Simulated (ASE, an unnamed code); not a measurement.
# A ladder of settings on 1/2<111> screw dislocation dipole in a Li-Mo solid solution (120 atoms), part 2 of 2

One fixed geometry of 1/2<111> screw dislocation dipole in a Li-Mo solid solution (120 atoms) is solved on a ladder of settings. A setting counts as converged where the r.m.s. difference of forces stays under 1 % of the r.m.s. force.

unnamed code; Kohn-Sham DFT, PBE, PAW (set soft_2), plane waves.

The cell: 98 Li and 22 Mo. The cell is under 6 Å thick along one periodic direction. The host structure and its lattice constant were typed by rule, without a check against the phase diagram.

So far. Step 3 (Functional BLYP): Forces differ from the reference by 69 meV/Å r.m.s., 13 % of their size; the pressure by +0.66 GPa.

### Step 4. Cutoff 250 eV

A lower cutoff means fewer plane waves; the question is what that does to the forces. It goes from 420 to 250 eV.

This step: Kohn-Sham DFT, PBE, PAW (set soft_2), plane waves (unnamed code).

Input file input.yaml:

```yaml
crystal:
  lattice:
    - [33.74221, 0.0, 0.0]
    - [0.0, 24.35134, -1.4912]
    - [0.0, 0.0, 2.98242]
  atoms:
    [... the 120 atom lines of step 2 ...]
kpoints:
  mp_grid: { grid: [1, 1, 7] }
hamiltonian:
  xc: pbe
scf:
  occupations: { method: methfessel_paxton, width: 0.15 }
output:
  forces: true
  stress: true
  populations: intrinsic
  dos:
    method: { smearing: { sigma: 0.15 } }
    de: 0.1
    projected: { site_lists: { Li: [Li], Mo: [Mo] } }
  eigenvalues: true
basis:
  ecutwfc: "250 eV"
```

Started as:

```console
dft run input.yaml --threads 4 --pin off --max-ram 8192MiB --backend cpu --events-out ev --progress --plain --runs-dir out
```

Numbers of over 12 decimals in the logs are rounded to 6 here.

What it wrote:

```text
Warning: basis.ecutwfc = 250 eV is below the records' recommended 420 eV, and the density's cutoff is lower with it unless basis.ecutrho_ratio is high enough to keep the records' density cutoff: compare with a run at a higher cutoff
[...]
Crystal: 120 atoms, lattice volume = 2450.559 Å³
Basis set: ecut = 250 eV, 21895 PW (Γ), exchange–correlation on 360×256×32 points (8 copies of the dense FFT grid, shifted against one another)
Bands: 421, of which v1, the nominal top of the filled ones, is band 301 counted from 1 (300 counted from 0)
Symmetry: 1 space group operations
[...]
k-points: 4 of 7 (time reversal used)
[...]
SCF iter   1: F=—  HF=-129029.190905 eV  |F-HF|=—  |Δ(HF+E_count)|=         —  Δρ=9.72e-3  dr2=1.32e1  ethr=1.77e-3  ⟨swp⟩=9.0  Hψ=7084  notcnv=0
[...]
SCF iter  12: F=-129028.906949 eV  HF=-129028.906949 eV  |F-HF|=1.20e-8  |Δ(HF+E_count)|=   6.66e-9  S|Δr|=    0.00e0  Δρ=7.10e-7  dr2=1.88e-8  ethr=1.66e-11  ⟨swp⟩=9.2  Hψ=5725  notcnv=0
SCF 1 converged in 12 iterations: F = -129028.906949 eV  dr2 = 1.88e-8
[...]
SCF converged after 12 iterations
[...]
Free energy (F): -129028.906949 eV
[...]
Internal energy: -129028.858055 eV  (E = F + TS)
E sigma→0 (E₀):  -129028.894726 eV
Entropy (-TS):   -0.048894 eV (-0.407 meV/atom)
Fermi energy:    3.378171 eV
[...]
--- Forces (eV/Å), atoms counted from 1 ---
  atom   1  Li    -0.23015200     0.22858922    -0.10173662
  atom   2  Li     0.37798817    -0.11971060    -0.05335467
  atom   3  Li    -0.08414939    -0.04358720     0.00638968
  atom   4  Li     0.02545635    -0.02149842     0.01946062
  atom   5  Li    -0.01977909     0.00165943    -0.02906551
  atom   6  Mo     0.45451029     0.64896549     0.64969226
  atom   7  Mo    -2.62356403     1.84688744     0.07614883
  atom   8  Mo     1.11949906     1.35056060     0.58439745
  atom   9  Mo    -1.33382687     1.24495457    -0.59433981
  atom  10  Li    -0.13660803     0.38031772     0.04359349
  atom  11  Li    -0.01024028     0.04011862     0.01210207
  atom  12  Li     0.13910291     0.21294251     0.07579598
  atom  13  Li     0.01706108     0.43494025    -0.02230458
  atom  14  Li     0.14193446    -0.30138073     0.07520073
[...]
atom 119  Li     0.00911472     0.02713789     0.00101225
  atom 120  Li     0.14156482     0.21090266     0.08779432
  max |Σ_I F_I| component: 1.53e-4 eV/Å
--- Stress (GPa, compression-positive) ---
       -5.398940       0.680875      -0.088338
        0.680875      -4.747541      -0.216700
       -0.088338      -0.216700     -10.603023
  P = ⅓ Tr σ = -6.9165 GPa (-69.165 kbar)
--- Band table (eV) ---
[...]
--- intrinsic populations: 120 sites ---
  site symbol       q [e]
     0     Li      2.8421
     1     Li      2.8211
     2     Li      2.9755
[...]
119     Li      2.8263
  spilling = -0.000000 (of n_electrons = 602.000000)
```

Run time: 3.7 min. Hardware: 4 threads of Arm Neoverse V2, shared host; peak memory 5.1 GiB.

The program notes that the cutoff lies under the one recommended for these potentials.

Forces differ from the reference by 16 meV/Å r.m.s., 3.1 % of their size, over a tolerance of 1 %; the energy by +125 meV/atom and the pressure by -0.13 GPa. The setting is coarser than the default on purpose.

### Step 5. Γ point alone

Dropping to Γ tests how far the cell itself samples the zone.

input.yaml, the sections that differ from step 4:

```yaml
kpoints:
  mp_grid: { grid: [1, 1, 1] }
output:
  forces: true
  stress: true
  populations: intrinsic
  dos:
    method: { smearing: { sigma: 0.08 } }
    de: 0.1
    projected: { site_lists: { Li: [Li], Mo: [Mo] } }
  eigenvalues: true
# crystal, hamiltonian, scf: as in step 4
# basis: removed
```

What it wrote:

```text
[...]
Crystal: 120 atoms, lattice volume = 2450.559 Å³
Basis set: ecut = 420 eV, 47453 PW (Γ), exchange–correlation on 480×360×40 points (8 copies of the dense FFT grid, shifted against one another)
Bands: 421, of which v1, the nominal top of the filled ones, is band 301 counted from 1 (300 counted from 0)
Symmetry: 1 space group operations
[...]
k-points: 1
[...]
SCF iter   1: F=—  HF=-129167.037778 eV  |F-HF|=—  |Δ(HF+E_count)|=         —  Δρ=4.55e-2  dr2=1.99e2  ethr=1.77e-3  ⟨swp⟩=9.0  Hψ=1793  notcnv=0
[...]
SCF iter  12: F=-129158.027864 eV  HF=-129158.027864 eV  |F-HF|=1.89e-8  |Δ(HF+E_count)|=   3.03e-9  S|Δr|=    0.00e0  Δρ=3.87e-7  dr2=2.08e-8  ethr=1.66e-11  ⟨swp⟩=10.0  Hψ=1567  notcnv=0
SCF 1 converged in 12 iterations: F = -129158.027864 eV  dr2 = 2.08e-8
[...]
SCF converged after 12 iterations
[...]
Free energy (F): -129158.027864 eV
[...]
Internal energy: -129158.019815 eV  (E = F + TS)
E sigma→0 (E₀):  -129158.025852 eV
Entropy (-TS):   -0.008049 eV (-0.067 meV/atom)
Fermi energy:    2.683628 eV
[...]
--- Forces (eV/Å), atoms counted from 1 ---
  atom   1  Li    -0.08987579    -0.08299333    -0.01529928
  atom   2  Li     0.02009857    -0.03369361     0.01619470
  atom   3  Li    -0.09860427    -0.02362693     0.00318924
  atom   4  Li     0.05754774    -0.03418060     0.01419972
  atom   5  Li    -0.05279032    -0.00275362    -0.01420486
  atom   6  Mo    -0.01547622     0.04744153     1.13396333
  atom   7  Mo    -0.74632194     0.78389910    -0.03702338
  atom   8  Mo     0.74653309     0.22054321     1.17996868
  atom   9  Mo    -0.95067824     0.09657083    -1.19807452
  atom  10  Li     0.20701284    -0.14956123     0.00368673
  atom  11  Li     0.02873698     0.03993084     0.00804544
  atom  12  Li    -0.03529648    -0.03685605    -0.00014826
  atom  13  Li     0.03511501    -0.10306741     0.00034568
  atom  14  Li    -0.07477359    -0.01902881     0.00379696
[...]
atom 119  Li     0.06112373     0.01913422    -0.00014022
  atom 120  Li     0.00325883    -0.05215950     0.00831972
  max |Σ_I F_I| component: 1.16e-4 eV/Å
--- Stress (GPa, compression-positive) ---
        0.765696       0.256172      -0.107251
        0.256172       0.822642      -0.347388
       -0.107251      -0.347388     -28.851349
  P = ⅓ Tr σ = -9.0877 GPa (-90.877 kbar)
--- Band table (eV) ---
[...]
--- intrinsic populations: 120 sites ---
  site symbol       q [e]
     0     Li      2.9757
     1     Li      2.9227
     2     Li      2.9800
[...]
119     Li      2.8937
  spilling = 0.000000 (of n_electrons = 602.000000)
```

Run time: 51 s. Hardware: 4 threads; peak memory 3.1 GiB.

Forces differ from the reference by 385 meV/Å r.m.s., 73 % of their size, far over a tolerance of 1 %; the energy by -951 meV/atom and the pressure by -2.3 GPa. The setting is coarser than the default on purpose.

### Step 6. Support functions medium

With localised support functions most steps grow linearly with size, though the diagonalisation grows faster unless the density matrix is cut; this run measures error and cost at this size. The level medium gives here a grid of 144×108×18 points and a radius of 4.09 Å.

This step: Kohn-Sham DFT, PBE, PAW (set soft_2), localised support functions (medium) (unnamed code).

input.yaml, the sections that differ from step 5:

```yaml
kpoints:
  mp_grid: { grid: [1, 1, 7] }
scf:
  occupations: { method: methfessel_paxton, width: 0.15 }
  eigensolver: { kind: { support_functions: { accuracy: medium } } }
  max_iter: 150
output:
  forces: true
  stress: true
# crystal, hamiltonian: as in step 5
```

What it wrote:

```text
Warning: scf.eigensolver.kind.support_functions: disabling space-group detection — the functions' gradient is summed over unrotated k-points, so no spatial operation reduces the k-mesh or symmetrises the density; time reversal is kept, so that k and −k are solved as one point where they differ and the mesh holds both, and exact exchange and, on two spinor components, a DFT+U term hold to it where the run has them: [...]
settings of this run that can trade accuracy for cost: scf.eigensolver.kind.support_functions [...]
[...]
Crystal: 120 atoms, lattice volume = 2450.559 Å³
Basis set: ecut = 420 eV, 47453 PW (Γ), exchange–correlation on 480×360×48 points (8 copies of the dense FFT grid, shifted against one another)
Bands: 362, of which v1, the nominal top of the filled ones, is band 301 counted from 1 (300 counted from 0)
Symmetry: 1 space group operations
k-points: 4 of 7 (time reversal used)
[...]
Eigensolver: Support functions (medium, 144×108×18 points, laid for a spacing of at most 0.246777 Å, radius 4.086397 Å, 2 species' potentials softened for the grid, 2 wholly corrected for its errors in the mean over positions, 2 with the egg-box correction, energy correction by stochastic trace)
[...]
SCF iter   1: F=—  HF=-129247.665011 eV  |F-HF|=—  |Δ(HF+E_count)|=         —  Δρ=1.36e-1  dr2=4.43e3  ethr=1.00e-1
[...]
SCF iter  12: F=—  HF=-129043.905883 eV  |F-HF|=—  |Δ(HF+E_count)|=   3.49e-3  S|Δr|=    0.00e0  Δρ=1.70e-5  dr2=1.16e-5  ethr=5.90e-9  κ⁻¹=2.4e-6(r=7)
SCF iter  13: F=-129043.908737 eV  HF=-129043.908738 eV  |F-HF|=1.01e-6  |Δ(HF+E_count)|=   2.86e-3  S|Δr|=    0.00e0  Δρ=4.61e-6  dr2=1.35e-6  ethr=1.93e-9
SCF 1 converged in 13 iterations: F = -129043.942652 eV  dr2 = 1.35e-6
[...]
SCF converged after 13 iterations
[...]
Free energy (F): -129043.942652 eV
[...]
Internal energy: -129043.895152 eV  (E = F + TS)
E sigma→0 (E₀):  -129043.930777 eV
Entropy (-TS):   -0.047500 eV (-0.396 meV/atom)
Fermi energy:    3.375211 eV
[...]
Σ components = -129043.942652   (vs F -129043.942652, Δ=0.00e0)
--- Forces (eV/Å), atoms counted from 1 ---
  atom   1  Li    -0.22856887     0.22677299    -0.10497769
  atom   2  Li     0.37659871    -0.11937983    -0.05708704
  atom   3  Li    -0.08459730    -0.04254115     0.00638327
  atom   4  Li     0.02556647    -0.02059732     0.01862281
[...]
atom 120  Li     0.14035083     0.20911876     0.09110767
  max |Σ_I F_I| component: 8.67e-3 eV/Å
--- Stress (GPa, compression-positive) ---
       -5.292035       0.661052      -0.078397
        0.661049      -4.687554      -0.204631
       -0.078406      -0.204631     -10.372879
  P = ⅓ Tr σ = -6.7842 GPa (-67.842 kbar)
--- Band table (eV) ---
[...]
guard bands above this table: 25 of the run's 362 bands (output.publish_guard_bands: true publishes all)
[...]
```

It took 4.6 min on 4 threads; peak memory 4.3 GiB; 18 min of CPU time.

The program notes that the band table was not solved further than the SCF left it and it switched symmetry off.

Keys that differ from the reference: support_functions.accuracy = "medium" and scf.max_iter = 150.

Forces differ from the reference by 0.36 meV/Å r.m.s., 0.068 % of their size, well within a tolerance of 1 %; the energy by -0.34 meV/atom.

### Step 7. Cost against change

Each row is set against the plane-wave reference (Kohn-Sham DFT, PBE, PAW (set soft_2), plane waves; r.m.s. force component 0.528 eV/Å). Energies are set beside the reference only for runs with its functional, potentials and electron count. The program adds a Pulay correction for the finite basis to its stress, so pressure follows the cutoff otherwise than in a code without one. Times are for 4 threads of Arm Neoverse V2, shared host. The reference's time includes the DOS, ELF and grids, which some other runs skip.

| run | Δ force, r.m.s. (meV/Å) | share of r.m.s. force (%) | Δ energy (meV/atom) | Δ pressure (GPa) | cycles | time | host memory (GiB) |
| --- | --- | --- | --- | --- | --- | --- | --- |
| reference | - | - | - | - | 11 | 12 min | 6.3 |
| functional BLYP | 68.6 | 13.0 | - | 0.659 | 13 | 12 min | 6.3 |
| cutoff 250 eV | 16.1 | 3.05 | 125 | -0.130 | 12 | 3.7 min | 5.1 |
| Γ point alone | 385 | 73.0 | -951 | -2.30 | 12 | 51 s | 3.1 |
| support functions medium | 0.359 | 0.0681 | -0.341 | 0.0021 | 13 | 4.6 min | 4.3 |

### Step 8. The reference in detail

With the settings judged, the reference run is read for its physics.

Length of the force by element:

| element | coordination | atoms | mean length of the force (eV/Å) | spread | least | most |
| --- | --- | --- | --- | --- | --- | --- |
| Li | all | 98 | 0.247 | 0.163 | 0.0104 | 0.549 |
| Mo | all | 22 | 1.73 | 1.09 | 0.0882 | 3.51 |

States in the cell by windows of 1 eV, zero at the Fermi level; the larger projections on atomic orbitals stand beside the total:

| from (eV) | to (eV) | total | Mo d | Li s | Mo s |
| --- | --- | --- | --- | --- | --- |
| -18 | -5 | 0.0 | 0.0 | 0.0 | 0.0 |
| -5 | -4 | 1.9 | 0.1 | 0.5 | 1.3 |
| -4 | -3 | 10.8 | 0.6 | 5.6 | 4.4 |
| -3 | -2 | 35.9 | 10.3 | 18.8 | 6.3 |
| -2 | -1 | 85.3 | 51.0 | 28.0 | 4.1 |
| -1 | 0 | 90.9 | 53.7 | 25.0 | 4.6 |
| 0 | 1 | 89.1 | 46.0 | 19.5 | 3.0 |
| 1 | 2 | 73.1 | 37.5 | 13.0 | 2.3 |
| 2 | 3 | 43.6 | 11.4 | 8.9 | 1.8 |

The curve was stored every 0.100 eV, coarse against its broadening of 0.08 eV, so these counts are rough.

The stored curve holds about 225 of the 602 electrons; the rest, give or take the few that broadening carries across the Fermi level, lie in deeper levels below its range.

The levels nearest the highest filled one (over half full), pooled over k-points and spins:

| level less the highest filled one (eV) | occupation |
| --- | --- |
| -0.0279 | 1.32 |
| -0.0217 | 1.26 |
| -0.0207 | 1.25 |
| -0.0193 | 1.23 |
| -0.0162 | 1.20 |
| 0 | 1.01 |
| 0.0041 | 0.969 |
| 0.006 | 0.947 |
| 0.0095 | 0.908 |
| 0.0106 | 0.896 |
| 0.0158 | 0.838 |
| 0.0176 | 0.818 |

ELF in the ab plane at fractional z = 0.442, with atoms of Li and Mo within 0.2 Å of it. It is the smooth field of the valence electrons, not physical close to the nuclei.

Values in units of 1e-1, 13 rows by 16 columns, each cell a mean:
```
3.7 2.9 3.5 4.0 5.3 4.9 4.1 3.6 5.1 4.6 4.1 3.8 5.0 4.3 4.4 3.5
2.7 2.8 4.4 3.0 5.3 3.3 4.6 4.1 5.3 3.8 4.8 3.3 3.3 3.4 4.3 2.7
4.6 2.1 2.7 4.1 2.0 2.6 5.9 4.1 5.8 3.3 4.2 2.7 2.8 2.6 3.6 3.5
2.5 2.4 6.0 6.4 6.1 3.4 3.3 4.6 4.1 2.6 4.2 3.8 3.7 3.4 4.3 3.0
3.0 2.8 3.9 5.9 4.2 2.9 3.8 5.4 5.0 3.5 3.8 4.4 5.2 3.8 4.1 4.2
3.7 3.6 2.9 5.1 3.4 3.3 5.9 6.6 6.4 3.8 4.3 3.7 4.9 2.9 5.1 4.7
3.2 2.1 4.1 1.2 3.6 4.6 3.2 4.9 2.2 1.5 4.5 2.8 3.3 3.4 4.0 2.2
3.9 5.5 5.2 4.0 3.3 3.3 3.3 4.0 2.8 3.3 5.2 3.6 3.7 3.4 4.3 2.9
4.1 5.1 4.1 3.8 2.6 2.8 3.3 2.4 2.8 2.7 4.0 3.4 2.7 3.2 4.7 3.4
4.1 5.5 4.2 4.2 3.3 3.2 3.2 3.1 3.1 3.0 3.1 3.4 3.1 3.9 4.5 3.4
3.6 2.8 1.7 5.4 4.7 4.5 3.0 4.7 3.6 3.8 5.7 3.3 4.0 3.5 4.3 2.4
6.3 6.5 4.6 1.3 3.2 2.5 3.1 3.2 4.1 4.1 4.4 2.2 2.8 3.9 4.0 2.8
4.9 3.6 3.9 4.5 6.0 5.6 4.5 2.9 4.5 4.2 4.4 3.6 6.2 5.2 4.2 2.8
```
Columns run along a (16.0 Å, from fractional 0.53 to 1.00 of the cell), rows up along b (24.4 Å). Atoms in or near the plane, at fractional coordinates: Li at (0.96, 0.10), Li at (0.83, 0.00), Mo at (0.96, 0.30), Li at (0.58, 0.00), Li at (0.96, 0.50), Li at (0.75, 0.40), Li at (0.62, 0.30), Li at (0.96, 0.70), Li at (0.96, 0.90), Li at (0.83, 0.80), Li at (0.54, 0.50), Li at (0.71, 0.90).

Valence density in the ab plane at fractional z = 0.442, with atoms of Li and Mo within 0.2 Å of it. It is the smooth field of the valence electrons, not physical close to the nuclei.

Values in e/Å³, 13 rows by 16 columns, each cell a mean:
```
0.1 0.1 0.0 0.1 0.4 0.1 0.1 0.1 0.1 0.1 0.1 0.1 0.2 0.4 0.0 0.0
1.6 0.1 0.0 0.1 0.1 0.1 0.1 0.1 0.7 0.9 0.1 0.3 0.2 0.1 0.1 0.1
0.1 0.1 0.0 0.1 1.1 0.2 0.1 0.1 0.1 0.1 0.1 0.1 0.3 0.8 0.0 0.1
1.1 0.1 0.0 0.1 0.1 0.1 0.2 0.1 1.1 1.0 0.1 0.3 0.1 0.1 0.1 0.1
0.2 0.1 0.0 0.1 0.1 0.1 0.1 0.2 0.4 0.4 0.2 0.1 0.1 0.0 0.1 0.1
0.0 0.1 0.1 0.2 0.1 0.1 0.0 1.3 0.1 0.1 0.2 0.1 0.1 0.1 0.0 0.4
1.5 0.1 1.2 3.7 0.4 0.1 0.1 0.1 0.1 0.1 0.1 1.1 0.3 0.0 0.1 0.1
0.1 0.3 0.2 0.1 0.1 0.1 0.0 0.1 0.1 0.1 0.5 0.1 0.1 0.1 0.1 0.7
0.3 0.1 0.0 0.0 0.1 0.2 0.5 0.1 0.1 0.1 0.1 0.1 0.1 0.1 0.7 0.2
0.4 0.2 0.2 0.1 0.2 0.4 0.8 0.0 0.1 0.1 0.1 0.1 0.1 0.1 1.0 0.1
0.1 1.3 1.1 0.2 1.6 0.7 0.1 0.1 0.1 0.1 0.9 0.1 0.1 0.1 0.0 0.0
1.1 0.1 0.2 0.2 0.1 0.1 0.1 0.0 0.2 0.2 0.1 0.1 0.1 0.1 0.1 0.1
0.1 0.1 0.1 0.1 0.8 0.2 0.0 0.1 0.1 0.1 0.1 0.1 0.2 0.8 0.1 0.1
```
Columns run along a (16.0 Å, from fractional 0.20 to 0.67 of the cell), rows up along b (24.4 Å). Atoms in or near the plane, at fractional coordinates: Li at (0.58, 0.00), Li at (0.62, 0.30), Li at (0.33, 0.00), Li at (0.37, 0.30), Li at (0.54, 0.50), Li at (0.42, 0.60), Li at (0.21, 0.50), Mo at (0.29, 0.50), Li at (0.46, 0.90), Li at (0.33, 0.80), Li at (0.21, 0.70), Li at (0.21, 0.90).

Within 0.4 eV of the Fermi level the largest share is Mo d (67 % of the projected weight).

### Step 9. Structure statistics

Bonds and neighbours are counted at the geometry of the runs.

Density 1.89 g/cm³, 20.42 Å³ an atom.

g(r), total and by pair (bins of 0.2 Å):

| r (Å) | total | Li-Li | Li-Mo | Mo-Mo |
| --- | --- | --- | --- | --- |
| 2.70 | 0.02 | 0.00 | 0.06 | 0.00 |
| 2.90 | 5.32 | 5.72 | 3.40 | 14.65 |
| 3.10 | 1.98 | 2.10 | 1.65 | 2.56 |
| 3.30 | 1.28 | 1.26 | 1.23 | 2.18 |
| 3.50 | 2.58 | 2.73 | 2.17 | 3.29 |
| 3.70 | 0.19 | 0.17 | 0.27 | 0.00 |
| 3.90 | 0.04 | 0.01 | 0.12 | 0.00 |
| 4.10 | 0.01 | 0.01 | 0.00 | 0.00 |
| 4.30 | 0.02 | 0.00 | 0.07 | 0.00 |
| 4.50 | 0.07 | 0.06 | 0.09 | 0.00 |
| 4.70 | 0.57 | 0.55 | 0.55 | 1.25 |
| 4.90 | 3.11 | 3.19 | 3.00 | 2.37 |
| 5.10 | 0.34 | 0.33 | 0.28 | 1.10 |
| 5.30 | 0.11 | 0.08 | 0.18 | 0.14 |
| 5.50 | 0.94 | 0.89 | 0.97 | 1.45 |
| 5.70 | 3.75 | 3.85 | 3.61 | 2.84 |
| 5.90 | 2.30 | 2.40 | 1.80 | 4.70 |
| 6.10 | 0.61 | 0.58 | 0.69 | 0.43 |
| 6.30 | 0.08 | 0.08 | 0.10 | 0.00 |
| 6.50 | 0.09 | 0.08 | 0.09 | 0.28 |
| 6.70 | 0.27 | 0.27 | 0.29 | 0.09 |
| 6.90 | 0.52 | 0.51 | 0.54 | 0.42 |
| 7.10 | 0.30 | 0.28 | 0.31 | 0.40 |
| 7.30 | 0.51 | 0.50 | 0.52 | 0.67 |
| 7.50 | 3.01 | 3.02 | 3.03 | 2.74 |
| 7.70 | 2.15 | 2.23 | 2.00 | 1.90 |
| 7.90 | 0.79 | 0.73 | 0.93 | 0.84 |

The surroundings of Mo20, which bears the longest force, nearest first, numbered as they follow in the input and with coordinates relative to it.

| atom | x | y | z | distance (Å) | Fx | Fy | Fz (eV/Å) |
| --- | --- | --- | --- | --- | --- | --- | --- |
| Mo20 | 0.00 | 0.00 | 0.00 | 0.00 | 3.18 | -1.49 | 0.08 |
| Li41 | -1.43 | 2.41 | 0.30 | 2.82 | 0.07 | -0.03 | 0.09 |
| Li19 | -2.83 | 0.01 | -0.30 | 2.85 | -0.21 | -0.24 | -0.10 |
| Mo21 | 2.78 | 0.02 | 0.88 | 2.91 | -1.16 | -2.20 | -0.51 |
| Mo6 | 1.37 | -2.44 | -0.86 | 2.93 | 0.45 | 0.62 | 0.57 |
| Mo20 | 0.00 | 0.00 | -2.98 | 2.98 | 3.18 | -1.49 | 0.08 |
| Mo20 | 0.00 | 0.00 | 2.98 | 2.98 | 3.18 | -1.49 | 0.08 |
| Li17 | 1.39 | 2.44 | -1.42 | 3.15 | -0.06 | -0.39 | 0.08 |
| Li24 | -1.45 | -2.47 | 1.37 | 3.18 | 0.17 | -0.03 | 0.04 |
| Li17 | 1.39 | 2.44 | 1.56 | 3.22 | -0.06 | -0.39 | 0.08 |
| Li24 | -1.45 | -2.47 | -1.61 | 3.29 | 0.17 | -0.03 | 0.04 |
| Mo21 | 2.78 | 0.02 | -2.11 | 3.49 | -1.16 | -2.20 | -0.51 |
| Mo6 | 1.37 | -2.44 | 2.13 | 3.52 | 0.45 | 0.62 | 0.57 |

### Step 10. What came out

```
free energy per atom        : -1075.3658 eV/atom
density                     : 1.891 g/cm³
pressure                    : -6.786 GPa
r.m.s. force component      : 0.5279 eV/Å
wall time of the 5 DFT runs : 33 min
```

What this shows: No finished run tests a higher cutoff or a denser k-mesh on its own, so convergence there is open, and in a cell without a clear gap sampling can be the largest error. Of the numerical variants, support functions medium (0.068 %) stays within 1 % of the reference; cutoff 250 eV (3.1 %) and Γ point alone (73 %) lie over 1 %. The change to functional BLYP moves the forces by 69 meV/Å r.m.s. (13 %). Differences between support functions and plane waves include what basis error the plane-wave run still has.

48 levels are partly filled, by over 2 % (on the run's k-points), as in a metal.

Caveats: The geometry was built by rule, was displaced at random and isn't relaxed at this level: its force components are 0.53 eV/Å r.m.s. The stress is far from hydrostatic: its diagonal is -5.3, -4.7, -10.4 GPa, compression counted positive. The pressure of -6.8 GPa means that a free cell would contract at this level.

[Logs are printed without paths, hosts, clocks, repeated set-up lines and the standing remarks that a program may print on its own settings, such as how far it seeks lower states.]

[Hosts, paths, dates, database ids (printed as entryN), source tags and the programs' standing remarks are cut or masked in the printed files.]
